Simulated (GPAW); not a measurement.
# FeCoFe MgO3 FeCoFe 001: which magnetic order is lowest, part 2 of 2

Wanted: the moments of FeCoFe MgO3 FeCoFe 001 and the energy of each order that was tried.

GPAW 26.7.0; PBE; plane waves with GPAW's PAW setups, scalar-relativistic.

So far. Step 2 (Run 1 (ferro ++++++)): After 46 cycles the largest moment stands at 2.98 μB.

### Step 3. Order 2, typed as antiferro +++---

Another pattern of signs weighs the neighbour shells otherwise.

File order2.py:

```python
import json
import numpy as np
from ase import Atoms
from ase.parallel import paropen, parprint
from gpaw import GPAW

atoms = Atoms(['Fe', 'Co', 'Fe', 'Mg', 'O', 'Mg', 'O', 'Mg', 'O', 'Fe', 'Co', 'Fe'],
    cell=[[2.866, 0.0, 0.0],
         [0.0, 2.866, 0.0],
         [0.0, 0.0, 26.258318]],
    scaled_positions=[[0.0, 0.0, 0.228499],
         [0.5, 0.5, 0.283209],
         [0.0, 0.0, 0.337918],
         [0.5, 0.5, 0.419797],
         [0.0, 0.0, 0.419797],
         [0.0, 0.0, 0.5],
         [0.5, 0.5, 0.5],
         [0.5, 0.5, 0.580203],
         [0.0, 0.0, 0.580203],
         [0.0, 0.0, 0.662082],
         [0.5, 0.5, 0.716791],
         [0.0, 0.0, 0.771501]],
    pbc=True,
    magmoms=[2.6, 1.8, 2.6, 0.0, 0.0, 0.0, 0.0, 0.0, 0.0, -2.6, -1.8, -2.6])
atoms.calc = GPAW(mode={'name': 'pw', 'ecut': 600},
    xc='PBE',
    kpts={'size': (16, 16, 1), 'gamma': True},
    occupations={'name': 'fermi-dirac', 'width': 0.05},
    convergence={'density': 1e-05, 'energy': 1e-05},
    maxiter=200,
    mixer={'name': 'pulay', 'beta': 0.03, 'nmaxold': 8, 'weight': 100},
    symmetry={'tolerance': 1e-4},
    txt='order2.txt')
e = atoms.get_potential_energy(force_consistent=True)
res = {'free_energy': e, 'energy_sigma0': atoms.get_potential_energy(), 'fermi_energy': atoms.calc.get_fermi_level()}
res['moments'] = atoms.get_magnetic_moments().tolist()
res['total'] = atoms.get_magnetic_moment()
parprint('site moments (muB):', np.round(res['moments'], 3))
parprint(f"total moment: {res['total']:.3f} muB")
parprint(f'free energy: {e:.6f} eV')
atoms.calc.write('order2.gpw')
with paropen('results.json', 'w') as f:
    json.dump(res, f)
```

Run with:

```sh
$ OMP_NUM_THREADS=1 mpirun -n 4 gpaw python order2.py > order2.log
```

The program printed:

```text
site moments (muB): [ 2.983  1.846  2.811 -0.007  0.024 -0.     0.     0.007 -0.024 -2.811
 -1.846 -2.983]
total moment: 0.000 muB
free energy: -84.005570 eV

--- order2.txt ---
Input parameters:
  mode=PW(ecut=600),
  convergence={'density': 1e-05, 'energy': 1e-05},
  kpts=MonkhorstPack(size=(16, 16, 1), gamma=True),
  maxiter=200,
  mixer=Pulay(name='pulay', nmaxold=8, beta=0.03, weight=100, sigma=0.015, g_ss=None),
  occupations=Occupations(name='fermi-dirac', width=0.05),
  symmetry=Symmetry(tolerance=0.0001),
  xc=XC(name='PBE')

Diagonalizing LCAO Hamiltonian
Converting LCAO to pw mode
   .------.
  /|      |
 * |      |
 | |      |
 | |      |
 | |      |
 | |      |
 | |      |
 | |      |
 Fe|      |
 | |  Co  |
 | |      |
 | |      |
 Fe|      |
 | |  Mg  |
 O |      |
 | |      |
 | |  O   |
 Mg|      |
 | |      |
 | |  Mg  |
 O |      |
 | |      |
 Fe|      |
 | |  Co  |
 | |      |
 | |      |
 Fe|      |
 | |      |
 | |      |
 | |      |
 | |      |
 | .------.
 |/      /
 *------*

Atoms  # Å, Bohr magnetons
|    | symbol |        x |        y |         z |    initial magnetic moments |
|----|--------|----------|----------|-----------|-----------------------------|
|  0 |     Fe | 0.000000 | 0.000000 |  5.999999 | ( 0.0000,  0.0000,  2.6000) |
|  1 |     Co | 1.433000 | 1.433000 |  7.436592 | ( 0.0000,  0.0000,  1.8000) |
|  2 |     Fe | 0.000000 | 0.000000 |  8.873158 | ( 0.0000,  0.0000,  2.6000) |
|  3 |     Mg | 1.433000 | 1.433000 | 11.023163 | ( 0.0000,  0.0000,  0.0000) |
|  4 |      O | 0.000000 | 0.000000 | 11.023163 | ( 0.0000,  0.0000,  0.0000) |
|  5 |     Mg | 0.000000 | 0.000000 | 13.129159 | ( 0.0000,  0.0000,  0.0000) |
|  6 |      O | 1.433000 | 1.433000 | 13.129159 | ( 0.0000,  0.0000,  0.0000) |
|  7 |     Mg | 1.433000 | 1.433000 | 15.235155 | ( 0.0000,  0.0000,  0.0000) |
|  8 |      O | 0.000000 | 0.000000 | 15.235155 | ( 0.0000,  0.0000,  0.0000) |
|  9 |     Fe | 0.000000 | 0.000000 | 17.385160 | ( 0.0000,  0.0000, -2.6000) |
| 10 |     Co | 1.433000 | 1.433000 | 18.821726 | ( 0.0000,  0.0000, -1.8000) |
| 11 |     Fe | 0.000000 | 0.000000 | 20.258319 | ( 0.0000,  0.0000, -2.6000) |

Unit cell  # Å
| periodic |        x |        y |         z |   lengths |    angles |
|----------|----------|----------|-----------|-----------|-----------|
|      yes | 2.866000 | 0.000000 |  0.000000 |  2.866000 | 90.000000 |
|      yes | 0.000000 | 2.866000 |  0.000000 |  2.866000 | 90.000000 |
|      yes | 0.000000 | 0.000000 | 26.258318 | 26.258318 | 90.000000 |

Number of symmetries: 8

BZ-sampling:
  Number of BZ points: 256
  Number of IBZ points: 45

  Monkhorst-Pack size: [16, 16, 1]
  Monkhorst-Pack shift: [0.03125, 0.03125, 0.0]

Plane wave coefficients: 7264
Cutoff: 600.0 eV

Spin-components: 2 (collinear spins)
Bands:           63
Projectors:      66
Spin-degeneracy: 1
Datatype:        complex128

Parallelization:
  kpt:    4
  domain: 1
  band:   1

Density:
  Valence electrons: 98.0
  Components: 2
  Grid points: [ 18  18 150]
  Charge: 0.0  # |e|

Potential:
  Grid points: [ 18  18 150]

[... setups left out ...]
Reference energy: -236754.729781  # eV

eigensolver:
  PPCG
  Converge bands: occupied
  niter=2

density mixing:
  Pulay-Mixer
  Linear mixing parameters: 0.03
  Old densities: 8
  Fourier metric: weight=100, sigma=0.015

occupation numbers:
  Fermi-Dirac:
    width: 0.0500  # eV

poisson solver:
  ecut: 4800.0  # eV

xc functional:
  name: PBE with 2 nearest neighbor stencil

convergence criteria:
- Maximum integral of absolute [dens]ity change: 1e-05 electrons / valence electron
- Maximum [total energy] change in last 3 cyles: 1e-05 eV / valence electron
- Maximum integral of absolute [eigenst]ate change: 4e-08 eV^2 / valence electron
maximum number of iterations: 200

SCF iterations
|iter     |      energy | eigst |  dens |  magmom |
|---------|-------------|-------|-------|---------|
|iter:   1|       0s |  -89.187517 | +0.48 |       |  -0.0000|
|iter:   2|      24s |  -87.771399 | -0.88 | -0.83 |  -0.0000|
|iter:   3|      46s |  -87.107338 | -1.56 | -0.91 |  +0.0000|
|iter:   4|      69s |  -86.167101 | -1.64 | -0.98 |  -0.0000|
|iter:   5|      92s |  -83.600216 | -0.17 | -1.01 |  +0.0000|
|iter:   6|     114s |  -83.712399 | -1.52 | -1.25 |  +0.0000|
|iter:   7|     136s |  -83.612436 | -2.22 | -1.25 |  +0.0000|
|iter:   8|     157s |  -83.697367 | -1.75 | -1.32 |  -0.0000|
|iter:   9|     180s |  -83.824535 | -1.81 | -1.41 |  +0.0000|
|iter:  10|     202s |  -83.912703 | -1.75 | -1.54 |  -0.0007|
[... 33 iterations left out ...]
|iter:  44|     871s |  -83.974191c| -8.01c| -4.39 |  +0.0000|
|iter:  45|     881s |  -83.974192c| -7.60c| -4.43 |  +0.0000|
|iter:  46|     891s |  -83.974192c| -7.89c| -4.65 |  +0.0000|
|iter:  47|     902s |  -83.974192c| -8.35c| -4.67 |  -0.0000|
|iter:  48|     913s |  -83.974193c| -8.44c| -4.68 |  -0.0000|
|iter:  49|     924s |  -83.974193c| -8.51c| -4.73 |  -0.0000|
|iter:  50|     935s |  -83.974194c| -8.45c| -4.80 |  +0.0000|
|iter:  51|     945s |  -83.974194c| -8.60c| -4.90 |  +0.0000|
|iter:  52|     956s |  -83.974194c| -8.82c| -4.95 |  +0.0000|
|iter:  53|     967s |  -83.974195c| -8.85c| -5.01c|  +0.0000|

Converged in 53 steps
Energy contributions relative to reference atoms: (reference = -236754.729781)

Energy contributions:
  Kinetic:         100.678313
  Coulomb:         -82.222900
  Zero:              0.272718
  External:          0.000000
  Xc:             -102.670950
  Entropy:          -0.062752
  Spinorbit:         0.000000
  ----------------------------
  Free energy:     -84.005570
  Extrapolated:    -83.974195

dipole moment: (-48.020289, -48.020289, -0.000530)  # |e|*Ang

Total magnetic moment: (0.000000, 0.000000, 0.000000)

Local magnetic moments
|        x |        y |         z |
|----------|----------|-----------|
| 0.000000 | 0.000000 |  2.983422 |  # Fe   0
| 0.000000 | 0.000000 |  1.846000 |  # Co   1
| 0.000000 | 0.000000 |  2.810943 |  # Fe   2
| 0.000000 | 0.000000 | -0.006834 |  # Mg   3
| 0.000000 | 0.000000 |  0.023712 |  # O    4
| 0.000000 | 0.000000 | -0.000000 |  # Mg   5
| 0.000000 | 0.000000 |  0.000000 |  # O    6
| 0.000000 | 0.000000 |  0.006834 |  # Mg   7
| 0.000000 | 0.000000 | -0.023712 |  # O    8
| 0.000000 | 0.000000 | -2.810943 |  # Fe   9
| 0.000000 | 0.000000 | -1.846000 |  # Co  10
| 0.000000 | 0.000000 | -2.983422 |  # Fe  11

Fermi level: 4.038
Eigenvalues  # (at kpt = [0.000, 0.000, 0.000])
| band index |      eig [eV] | occ [0-1] |      eig [eV] | occ [0-1] |
|------------|---------------|-----------|---------------|-----------|
|          0 |       -71.884 |     1.000 |       -71.884 |     1.000 |
|        ... |               |           |               |           |
|         41 |         2.610 |     1.000 |         2.610 |     1.000 |
|         42 |         2.610 |     1.000 |         2.610 |     1.000 |
|         43 |         2.748 |     1.000 |         2.748 |     1.000 |
|         44 |         2.791 |     1.000 |         2.791 |     1.000 |
|         45 |         2.970 |     1.000 |         2.970 |     1.000 |
|         46 |         2.972 |     1.000 |         2.972 |     1.000 |
|         47 |         2.972 |     1.000 |         2.972 |     1.000 |
|         48 |         3.303 |     1.000 |         3.303 |     1.000 |
|         49 |         4.177 |     0.058 |         4.177 |     0.058 |
|         50 |         4.246 |     0.015 |         4.246 |     0.015 |
|         51 |         4.294 |     0.006 |         4.294 |     0.006 |
|         52 |         4.294 |     0.006 |         4.294 |     0.006 |
|         53 |         4.542 |     0.000 |         4.542 |     0.000 |
|         54 |         5.111 |     0.000 |         5.111 |     0.000 |
|         55 |         5.188 |     0.000 |         5.188 |     0.000 |
|         56 |         5.190 |     0.000 |         5.190 |     0.000 |
|        ... |               |           |               |           |
|         62 |         8.000 |     0.000 |         8.000 |     0.000 |

No gap
No difference between direct/indirect transitions
```

The job ended after 17 min (4 MPI ranks of Intel Xeon Platinum 8259CL at 2.50GHz (Skylake/Cascade Lake), shared host; peak memory 1.9 GiB; 68 min of CPU time).

Spin moment in the augmentation sphere by atom:

| atom | spin moment in the augmentation sphere (μB) |
| --- | --- |
| Fe1 | 2.98 |
| Co2 | 1.85 |
| Fe3 | 2.81 |
| Mg4 | -0.01 |
| O5 | 0.02 |
| Mg6 | 0.00 |
| O7 | 0.00 |
| Mg8 | 0.01 |
| O9 | -0.02 |
| Fe10 | -2.81 |
| Co11 | -1.85 |
| Fe12 | -2.98 |

This step gave:

- magnetization: 0 μB
- final state: antiferromagnetic

It lies level with the first start, and its largest moment is 2.98 μB against 2.98 μB.

### Step 4. Ranking

These are free energies at a smearing of 0.05 eV, so its entropy term is in the differences. They are divided by the number of seeded atoms, so that cells of unlike size compare.

Orders:

| start | final state | typed order kept | energy over the lowest (meV a seeded atom) | largest site moment (μB) | net moment (μB a primitive cell) | mesh matched | CPU time (s) |
| --- | --- | --- | --- | --- | --- | --- | --- |
| ferro ++++++ | ferromagnetic | yes | 0 | 2.984 | 15.6 | yes | 4095 |
| antiferro +++--- | antiferromagnetic | yes | 0.01429 | 2.983 | 0 | yes | 4055 |

### Step 5. Results

| Quantity | Value |
| --- | --- |
| lowest state found | ferromagnetic (typed ferro ++++++) |
| largest site moment | 2.98 μB |
| next state | antiferromagnetic, 0.0143 meV a seeded atom higher |

The lowest state found is ferromagnetic, reached from the start ferro ++++++, with moments up to 2.98 μB. The two lowest states lie so close that the mesh, the functional or spin–orbit coupling could swap them. Only 2 starts are shown; other collinear patterns, canted and longer-period orders are not.

[Logs and program files are shortened in this print: banners, set-up blocks, solver, clock and traceback lines can be left out without a mark of their own.]

[Logs are printed without paths, hosts, clocks, repeated set-up lines and the standing remarks that a program may print on its own settings, such as how far it seeks lower states.]

[Hosts, paths, dates, database ids (printed as entryN), source tags and the programs' standing remarks are cut or masked in the printed files.]

[Where a cell is said to come from a database of computed structures, the database is the Materials Project.]
